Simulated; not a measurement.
# Stack of 1T-TiSeTe under TaGe2P4, shifted by two thirds of the diagonal in a perpendicular field

Wanted: the out-of-plane response of the stack of 1T-TiSeTe under TaGe2P4, shifted by two thirds of the diagonal. A positive field points along +c.

Main program and level: unnamed code; plane-wave DFT, PBEsol-D3(BJ), built-in PAW.

### Step 1. The starting structure

The cell holds 10 atoms: 1 Te, 1 Ti, 1 Se, 4 P, 2 Ge and 1 Ta. Its edges and angles: a = 3.612 Å, b = 3.612 Å, c = 62.379 Å, α = 90.0°, β = 90.0°, γ = 120.0°. Regions: layer 1: 1T-TiSeTe, 3 atoms (1 Te, 1 Ti and 1 Se); layer 2: TaGe2P4, 7 atoms (4 P, 2 Ge and 1 Ta). Vacuum lies along c.

### Step 2. Relaxing the slab

The starting cell is a guess, so the in-plane lattice and the atoms are relaxed first, with the slab cut off from its images along the normal.

Input file input.yaml:

```yaml
crystal:
  lattice:
    - [3.6125, 0.0, 0.0]
    - [-1.80625, 3.1285167712, 0.0]
    - [0.0, 0.0, 62.3793623973]
  atoms:
    - { symbol: Te, position: [0.6666666667, 0.3333333333, 0.3743225179] }
    - { symbol: Ti, position: [0.0, 0.0, 0.4048946862] }
    - { symbol: Se, position: [0.3333333333, 0.6666666667, 0.4309760254] }
    - { symbol: P, position: [0.6666666667, 0.3333333333, 0.4814734957] }
    - { symbol: Ge, position: [0.0, 0.0, 0.4935539219] }
    - { symbol: P, position: [0.0, 0.0, 0.5288219964] }
    - { symbol: Ta, position: [0.6666666667, 0.3333333333, 0.5535754888], spin: 1.0 }
    - { symbol: P, position: [0.0, 0.0, 0.5783289813] }
    - { symbol: Ge, position: [0.0, 0.0, 0.6135970558] }
    - { symbol: P, position: [0.6666666667, 0.3333333333, 0.6256774821] }
  periodic: [true, true, false]
magnetization:
  spin_polarized: true
kpoints:
  mp_grid: { grid: [12, 12, 1] }
hamiltonian:
  xc: pbesol
  dispersion: d3bj
scf:
  occupations: { method: fermi_dirac, width: 0.05 }
  convergence: { dr2_threshold: 1.0e-09 }
relax:
  f_tol: 0.004
  max_steps: 90
  cell: {}
output:
  write_potential: true
  write_density: true
  volumetric_format: npy
```

The run is started by

```sh
> dft run input.yaml --threads 4 --pin off --max-ram 12288MiB --backend cpu --events-out ev --progress --plain --runs-dir out
```

Numbers of over 12 decimals in the logs are rounded to 6 here.

What it wrote:

```text
Warning: relax.cell: scf.convergence.dr2_threshold = 1e-9 eV is looser than the 1.51646198327e-10 eV advised for a relaxation that steers and ends on the stress (1e-10 eV for each atom of the cell: 10, times the square of relax.cell.stress_2d_tol = 0.05 N/m over 25.7 Å (the atoms' height at the walk's start and 5 Å past either face), 1.947e-2 GPa, over a crystal's default 0.05). What an SCF threshold leaves in a stress goes as its square root, and in the free energy as the threshold itself, and one threshold admits the most on a small cell: [figures from the program's tests cut] Set scf.convergence.dr2_threshold to 1.51646198327e-10 eV or tighter. [rest of the remark cut]
Engine: dft, x86_64-unknown-linux-gnu
Pseudopotentials: kind: paw
Pseudopotential: Te, paw, valence charge 16, recommended cutoff 420 eV (normal), Te.paw
Pseudopotential: Ti, paw, valence charge 12, recommended cutoff 420 eV (normal), Ti.paw
Pseudopotential: Se, paw, valence charge 16, recommended cutoff 420 eV (normal), Se.paw
Pseudopotential: P, paw, valence charge 5, recommended cutoff 420 eV (normal), P.paw
Pseudopotential: Ge, paw, valence charge 14, recommended cutoff 420 eV (normal), Ge.paw
Pseudopotential: Ta, paw, valence charge 13, recommended cutoff 420 eV (normal), Ta.paw
Functional definition: PBEsol
  exchange = pbesol_x
  correlation = pbesol_c
Crystal: 10 atoms, lattice volume = 704.997 Å³
Basis set: ecut = 420 eV, 13613 PW (Γ), exchange–correlation on 50×50×864 points (8 copies of the dense FFT grid, shifted against one another)
Bands: 64, of which v1, the nominal top of the filled ones, is band 53 counted from 1 (52 counted from 0)
Symmetry: 6 space group operations
Space group: P3m1 (ITA 156), of the structure as read, at distance tolerance 8.9e-5 Å
Magnetic group: BNS 156.49 (UNI 1279), of the structure as read, at distance tolerance 8.9e-5 Å
k-points: 19 of 144 (time reversal used)
Non-local potential: Te, projectors of the file, l = 0: 2, l = 1: 2, l = 2: 2, l = 3: 2
Non-local potential: Ti, projectors of the file, l = 0: 3, l = 1: 2, l = 2: 3, l = 3: 1
Non-local potential: Se, projectors of the file, l = 0: 2, l = 1: 2, l = 2: 3, l = 3: 1
Non-local potential: P, projectors of the file, l = 0: 2, l = 1: 2, l = 2: 2
Non-local potential: Ge, projectors of the file, l = 0: 2, l = 1: 2, l = 2: 3, l = 3: 1
Non-local potential: Ta, projectors of the file, l = 0: 3, l = 1: 2, l = 2: 2, l = 3: 1
PAW form: soft (Blöchl's): semilocal exchange-correlation on the pseudo side does not see the compensation charge
PAW frozen core: Te, regenerated for the run's functional, and the local potential with it (the file was generated under x = pbe(κ = 0.804, μ = 0.219515), c = pbe(β = 0.066725))
PAW frozen core: Ti, regenerated for the run's functional, and the local potential with it (the file was generated under x = pbe(κ = 0.804, μ = 0.219515), c = pbe(β = 0.066725))
PAW frozen core: Se, regenerated for the run's functional, and the local potential with it (the file was generated under x = pbe(κ = 0.804, μ = 0.219515), c = pbe(β = 0.066725))
PAW frozen core: P, regenerated for the run's functional, and the local potential with it (the file was generated under x = pbe(κ = 0.804, μ = 0.219515), c = pbe(β = 0.066725))
PAW frozen core: Ge, regenerated for the run's functional, and the local potential with it (the file was generated under x = pbe(κ = 0.804, μ = 0.219515), c = pbe(β = 0.066725))
PAW frozen core: Ta, regenerated for the run's functional, and the local potential with it (the file was generated under x = pbe(κ = 0.804, μ = 0.219515), c = pbe(β = 0.066725))
PAW one-centre angular grid: Te, 590 points (default); XC on 64 Gauss nodes
PAW one-centre angular grid: Ti, 590 points (default); XC on 64 Gauss nodes
PAW one-centre angular grid: Se, 590 points (default); XC on 64 Gauss nodes
PAW one-centre angular grid: P, 110 points (default); XC on 64 Gauss nodes
PAW one-centre angular grid: Ge, 590 points (default); XC on 64 Gauss nodes
PAW one-centre angular grid: Ta, 590 points (default); XC on 64 Gauss nodes
Starting moments: Σ|m| = 1 μB on 1 of 10 sites
Initial wavefunctions: pseudopotential atomic-orbital guess
Functional: x = pbesol(κ = 0.804, μ = 0.123457), c = pbesol(β = 0.046)
SCF iter   1: F=—  HF=-36080.668763 eV  |F-HF|=—  |Δ(HF+E_count)|=         —  Δρ=1.28e-2 (↑1.28e-2 ↓1.24e-2)  dr2=1.49e1  dr2_m=4.19e-2  M=0.474 μB ∫|m|=0.612 μB  β_m=0.30  ethr=3.10e-3  ⟨swp⟩=12.9  Hψ=14417  notcnv=0  defer=11
Mixer restart at iter 1: flushing history
preconditioner: auto → LDOS  [metal: Δε(μ)=0.051 eV  Ē_g=7.735 eV  σ=0.050 eV  W_gap=0.24  n_scr=38 (ndim 8)  ℏωp=9.8 eV  f_vac=0.683  D(μ)=2.70/eV (n_scr^D=16)]
spin=Collinear: LDOS preconditioning applied to the charge; magnetization (m = ρ↑ − ρ↓) channel mixes plain (no charge-response kernel on spin).
SCF iter   2: F=—  HF=-36079.375309 eV  |F-HF|=—  |Δ(HF+E_count)|=    1.29e0  Δρ=8.29e-3 (↑8.29e-3 ↓7.86e-3)  dr2=4.87e0  dr2_m=2.27e-2  M=0.479 μB ∫|m|=0.591 μB  β_m=0.47  ethr=3.10e-3  ⟨swp⟩=3.2  Hψ=3944  notcnv=0  defer=111
SCF iter   3: F=—  HF=-36079.003164 eV  |F-HF|=—  |Δ(HF+E_count)|=   3.72e-1  Δρ=2.50e-3 (↑2.50e-3 ↓2.21e-3)  dr2=1.16e-1  dr2_m=5.58e-3  M=0.398 μB ∫|m|=0.494 μB  β_m=0.57  ethr=3.10e-3  ⟨swp⟩=3.1  Hψ=3919  notcnv=0  defer=111
SCF iter   4: F=—  HF=-36079.050957 eV  |F-HF|=—  |Δ(HF+E_count)|=         —  Δρ=1.56e-3 (↑1.56e-3 ↓1.28e-3)  dr2=7.05e-2  dr2_m=8.91e-3  M=0.194 μB ∫|m|=0.267 μB  β_m=0.57  ethr=1.10e-4  ⟨swp⟩=4.1  Hψ=6095  notcnv=0  defer=65
SCF iter   5: F=—  HF=-36079.051301 eV  |F-HF|=—  |Δ(HF+E_count)|=   3.44e-4  Δρ=7.59e-4 (↑7.59e-4 ↓6.93e-4)  dr2=1.12e-2  dr2_m=2.98e-3  M=0.147 μB ∫|m|=0.196 μB  β_m=0.76  ethr=6.72e-5  ⟨swp⟩=2.4  Hψ=3563  notcnv=0  defer=61
SCF iter   6: F=—  HF=-36079.053756 eV  |F-HF|=—  |Δ(HF+E_count)|=   2.46e-3  Δρ=3.49e-4 (↑3.49e-4 ↓3.39e-4)  dr2=3.19e-3  dr2_m=5.36e-4  M=0.081 μB ∫|m|=0.105 μB  β_m=0.71  ethr=1.06e-5  ⟨swp⟩=3.0  Hψ=5173  notcnv=0  defer=61
SCF iter   7: F=—  HF=-36079.053710 eV  |F-HF|=—  |Δ(HF+E_count)|=   4.64e-5  Δρ=2.01e-4 (↑1.75e-4 ↓2.01e-4)  dr2=5.42e-4  dr2_m=2.01e-4  M=0.053 μB ∫|m|=0.067 μB  β_m=0.79  ethr=3.04e-6  ⟨swp⟩=3.0  Hψ=4978  notcnv=0  defer=61
SCF iter   8: F=—  HF=-36079.054013 eV  |F-HF|=—  |Δ(HF+E_count)|=   3.03e-4  Δρ=8.81e-5 (↑8.73e-5 ↓8.81e-5)  dr2=9.74e-5  dr2_m=3.96e-5  M=0.023 μB ∫|m|=0.029 μB  β_m=0.79  ethr=5.16e-7  ⟨swp⟩=3.0  Hψ=5135  notcnv=0  defer=61
[...]
eigensolver tolerance schedule: the retry pair's looser diagonalisation over-reported the residual by 863.03 of it (diagonalisation noise at 0.16 of the residual, at the tolerance the schedule requests for it); recorded, not acted on — ethr = c·dr2/N_el stays at c = 1.0e-1
preconditioner: auto → LDOS  [metal: Δε(μ)=0.093 eV  Ē_g=7.611 eV  σ=0.050 eV  W_gap=0.41  n_scr=34 (ndim 8)  ℏωp=10.0 eV  f_vac=0.691  D(μ)=3.18/eV (n_scr^D=18)]
spin=Collinear: LDOS preconditioning applied to the charge; magnetization (m = ρ↑ − ρ↓) channel mixes plain (no charge-response kernel on spin).
SCF iter   2: F=—  HF=-36080.829055 eV  |F-HF|=—  |Δ(HF+E_count)|=   2.08e-4  Δρ=5.31e-6 (↑5.31e-6 ↓5.31e-6)  dr2=2.40e-7  dr2_m=6.79e-12  M=0.000 μB ∫|m|=0.000 μB  β_m=0.52  ethr=5.73e-10  ⟨swp⟩=4.9  Hψ=7507  notcnv=0
SCF iter   3: F=—  HF=-36080.829055 eV  |F-HF|=—  |Δ(HF+E_count)|=   1.04e-7  Δρ=2.08e-6 (↑2.08e-6 ↓2.08e-6)  dr2=3.08e-8  dr2_m=3.03e-12  M=0.000 μB ∫|m|=0.000 μB  β_m=0.58  ethr=2.28e-10  ⟨swp⟩=3.0  Hψ=4594  notcnv=0
SCF iter   4: F=—  HF=-36080.829055 eV  |F-HF|=—  |Δ(HF+E_count)|=   3.86e-8  Δρ=3.98e-7 (↑3.98e-7 ↓3.95e-7)  dr2=7.24e-9  dr2_m=1.02e-12  M=0.000 μB ∫|m|=0.000 μB  β_m=0.55  ethr=2.93e-11  ⟨swp⟩=2.7  Hψ=4815  notcnv=0
SCF iter   5: F=—  HF=-36080.829055 eV  |F-HF|=—  |Δ(HF+E_count)|=   3.45e-9  Δρ=1.37e-7 (↑1.37e-7 ↓1.33e-7)  dr2=4.68e-9  dr2_m=3.44e-13  M=0.000 μB ∫|m|=0.000 μB  β_m=0.60  ethr=6.90e-12  ⟨swp⟩=2.9  Hψ=4453  notcnv=0
SCF iter   6: F=-36080.829055 eV  HF=-36080.829055 eV  |F-HF|=3.35e-10  |Δ(HF+E_count)|=   2.47e-9  Δρ=6.38e-8 (↑6.38e-8 ↓6.21e-8)  dr2=9.84e-10  dr2_m=1.92e-13  M=0.000 μB ∫|m|=0.000 μB  ethr=1.00e-12  ⟨swp⟩=15.7  Hψ=19838  notcnv=0
the starting moments were not kept: the SCF closed with an absolute magnetisation of 1.6e-6 μB, where they sum to 1 μB in size (1 site). That is at most 0.1 of that sum. Measured as dr2_m measures the in/out step, that magnetisation stands 2.6e-13 eV from none, at or under the dr2_threshold of 1.0e-9 eV: it is no larger than a step whose dr2_m would equal this threshold.
SCF 8 converged in 6 iterations: F = -36080.829055 eV  dr2 = 9.84e-10
relax step   8: F+E_penalty+E_count = -36080.82905529 eV  Δ(F+E_penalty+E_count) = +1.702e-3 eV  max|allowed force component| = 3.234e-3 eV/Å  Δτ_max = 0.0000 Å  P = -0.012 N/m  Ω = 669.635 Å³  fix = [c, alpha, beta]  reactions: c -0.000 N/m  stress off target by 1.16e-2 N/m on what of the cell is left free  SCF on the basis re-selected at this cell (its energy is not comparable with the rows above)  (6 SCF iters)
basis re-selected at this cell: Δ(F+E_penalty+E_count) = +1.702e-3 eV, ΔP = -0.013 N/m vs the last step (what re-selecting the basis moved, of the pressure what is left beyond the Pulay correction that the steps carried, after the strain that the cell walked since its last selection, with what the two solves' SCF thresholds leave and, on support functions, any second-order correction that the steps lacked; it is no measure of the basis error at this ecutwfc). The dense FFT grid was sized anew with the basis: this SCF ran on 24×24×432 points, the steps before it on 25×25×432, so part of this shift can come from that change (see relax.cell in the input reference). [rest of the remark cut]
WARN: The output density's exchange-correlation potential varies sharply where the density is thin. Do not read a vacuum level from v_tot or v_xc, or from such a field of the output density. On a cell that repeats whose density bears no net charge and no dipole along the vacuum's axis use v_es (v_loc + v_h of the components); under efield.dipole_correction with no amplitude use v_es + v_field, which holds any externa [...]
SCF converged after 6 iterations
Magnetization: 0.0000 μB (52.5000 up, 52.5000 down)
Absolute magnetization: 0.0000 μB (∫|ρ↑−ρ↓|, with the PAW one-centre terms)
Spin contamination: 0.0000 ħ² per cell (⟨S²⟩ above its minimum at these occupations)
Per-site moments (μB) at R_I (Å): [(1.1361369962157418e-9, 1.136497), (-2.769688635532054e-8, 1.031040), (6.999967134559723e-9, 1.031040), (3.930425931607294e-9, 0.949669), (1.590028734312821e-8, 0.949669), (-7.099188338806454e-8, 0.949961), (6.352585026558137e-7, 1.025133), (-6.160663932667159e-8, 0.951752), (1.926250775559645e-8, 0.949949), (1.0052581382227152e-8, 0.949949)]
Free energy (F): -36080.829055 eV
Harris-Foulkes:  -36080.829055 eV  (|F-HF|=3.35e-10)
Internal energy: -36080.802184 eV  (E = F + TS)
E sigma→0 (E₀):  -36080.815619 eV
Entropy (-TS):   -0.026872 eV (-2.687 meV/atom)
Fermi energy:    -5.138963 eV
--- Per-component energies (eV) ---
  E_band       = -2777.144755
  E_kinetic    = 1449.395911
  E_local      = -909751.654737  (includes V_loc(G=0)·N_el)
  E_nonlocal   = 106.050528
  E_hartree    = 453716.339524
  E_xc         = -938.337905
  E_vxc        = -905.036301  (∫ρ·V_xc dr)
  E_paw        = -21924.543662  (= ΣΔE_a)
  E_vpaw       = -1108.580391  (= ΣTr[D̂ρ^β])
  E_aug_tail   = 0.000062  (compensation charges beyond the density's cutoff)
  E_ewald      = 441261.638589
  E_disp       = -3.447048  (pairwise vdW)
  E_core_change = 3.756553  (= ΣΔE_core)
  E_smearing   = -0.026872  (= −TS)
  E_closure    = 0.000000  (closes the sum)
  Σ components = -36080.829055   (vs F -36080.829055, Δ=0.00e0)
--- Forces (eV/Å), atoms counted from 1 ---
  atom   1  Te     0.00000000     0.00000000     0.00075956
  atom   2  Ti     0.00000000    -0.00000000    -0.00028221
  atom   3  Se     0.00000000    -0.00000000    -0.00008002
  atom   4  P      0.00000000    -0.00000000    -0.00016210
  atom   5  Ge     0.00000000     0.00000000     0.00184341
  atom   6  P      0.00000000    -0.00000000    -0.00323433
  atom   7  Ta     0.00000000    -0.00000000     0.00072275
  atom   8  P     -0.00000000    -0.00000000     0.00170863
  atom   9  Ge     0.00000000     0.00000000    -0.00039678
  atom  10  P      0.00000000    -0.00000000    -0.00087872
  max |Σ_I F_I| component: 1.79e-7 eV/Å
--- 2D stress c σ (N/m, compression-positive) ---
       -0.011587       0.000000      -0.000000
        0.000000      -0.011587       0.000000
       -0.000000       0.000000      -0.000000
  P = ½ c Tr σ = -0.0116 N/m
--- Band table (eV; the first three rows and the last of 38) ---
  k-point 0 ↑: bands = [... 49 lower, -5.4249, -4.7587, -4.5927, -4.5927, -3.8852, -3.8852, -3.7617, -2.4134, ... 7 higher]
  k-point 1 ↑: bands = [... 49 lower, -5.5741, -5.1055, -4.8372, -4.7226, -4.2993, -3.6863, -3.4385, -2.2626, ... 7 higher]
  k-point 2 ↑: bands = [... 49 lower, -5.9779, -5.7233, -5.2114, -4.8595, -4.5470, -3.5849, -3.4791, -2.6604, ... 7 higher]
  k-point 18 ↓: bands = [... 49 lower, -7.2815, -6.7366, -5.9739, -4.2744, -3.9068, -3.8299, -3.6950, -3.5378, ... 7 higher]
  the weakly bound empty levels are not read free of the cell's end (no_gap_told)
--- Relaxed structure (7 steps of the walk, 7 accepted, 1 SCFs on fresh bases) ---
  F+E_penalty+E_count = -36080.82905529 eV   max|allowed force component| = 3.234e-3 eV/Å   (the final SCF, on the basis selected at the relaxed cell)
  cell:  # Å, volume = 669.6350 Å³
    - [3.520735, 0, 0]
    - [-1.760367, 3.049046, 0]
    - [0, 0, 62.3793623973]
  atoms:
    - { symbol: Te, position: [0.666667, 0.333333, 0.381044] }
    - { symbol: Ti, position: [-2.220446049702677e-17, -7.401486830726667e-18, 0.410859] }
    - { symbol: Se, position: [0.333333, 0.666667, 0.434176] }
    - { symbol: P, position: [0.666667, 0.333333, 0.474094] }
    - { symbol: Ge, position: [-2.2204460497026772e-17, -7.401486830726673e-18, 0.491422] }
    - { symbol: P, position: [-2.2204460497026775e-17, -7.401486830726679e-18, 0.528340] }
    - { symbol: Ta, position: [0.666667, 0.333333, 0.551261] }
    - { symbol: P, position: [-2.2204460497026775e-17, -7.401486830726676e-18, 0.574233] }
    - { symbol: Ge, position: [-2.2204460497026772e-17, -7.401486830726673e-18, 0.611220] }
    - { symbol: P, position: [0.666667, 0.333333, 0.628572] }
```

Run time: 5.5 min. Hardware: 4 threads of Intel Xeon Platinum 8488C (Sapphire Rapids), shared host; peak memory 2.3 GiB; 21 min of CPU time.

The steps of the relaxation:

```csv
step,energy less that of the first step (eV),largest force component (eV/Å),volume (Å³)
1,0.0000,3.3437,705.00
2,-1.5633,0.6728,682.32
3,-1.7363,0.2054,669.37
4,-1.7743,0.0755,668.48
5,-1.7764,0.0300,669.47
6,-1.7767,0.0126,669.78
7,-1.7767,0.0031,669.64
8*,-1.7750,0.0032,669.64
```

Relaxation steps marked * repeat the geometry before them on a plane-wave basis chosen anew for their cell, so energy and pressure can jump there.

Forces are held to the 6 operations that the run works with; a distortion that breaks them can't arise in this run.

```csv
cell as run,before,after,change
a (Å),3.612,3.521,-2.5 %
b (Å),3.612,3.521,-2.5 %
```

The atoms that moved most (Å, along periodic axes as changes of fractional coordinates times the final cell, across vacuum about the mean position):

```
atom     dx     dy      dz  length
  P4  0.000  0.000  -0.460   0.460
 Te1  0.000  0.000   0.419   0.419
 Ti2  0.000  0.000   0.372   0.372
  P8  0.000  0.000  -0.256   0.256
 Se3  0.000  0.000   0.200   0.200
 P10  0.000  0.000   0.181   0.181
 Ge9  0.000  0.000  -0.148   0.148
 Ta7  0.000  0.000  -0.144   0.144
```

This step gave:

| Item | Value |
| --- | --- |
| energy at zero smearing | -36080.8156 eV |

The lattice constant a goes from 3.612 to 3.521 Å.

(Continued in part 2 of 4.)

[Logs are printed without paths, hosts, clocks, repeated set-up lines and the standing remarks that a program may print on its own settings, such as how far it seeks lower states.]

[Hosts, paths, dates, database ids (printed as entryN), source tags and the programs' standing remarks are cut or masked in the printed files.]

[Maps of the electrostatic potential energy from the program leave out the sawtooth potential of an applied field or a dipole correction, so their vacuum need not be flat; planar profiles and work functions include it.]
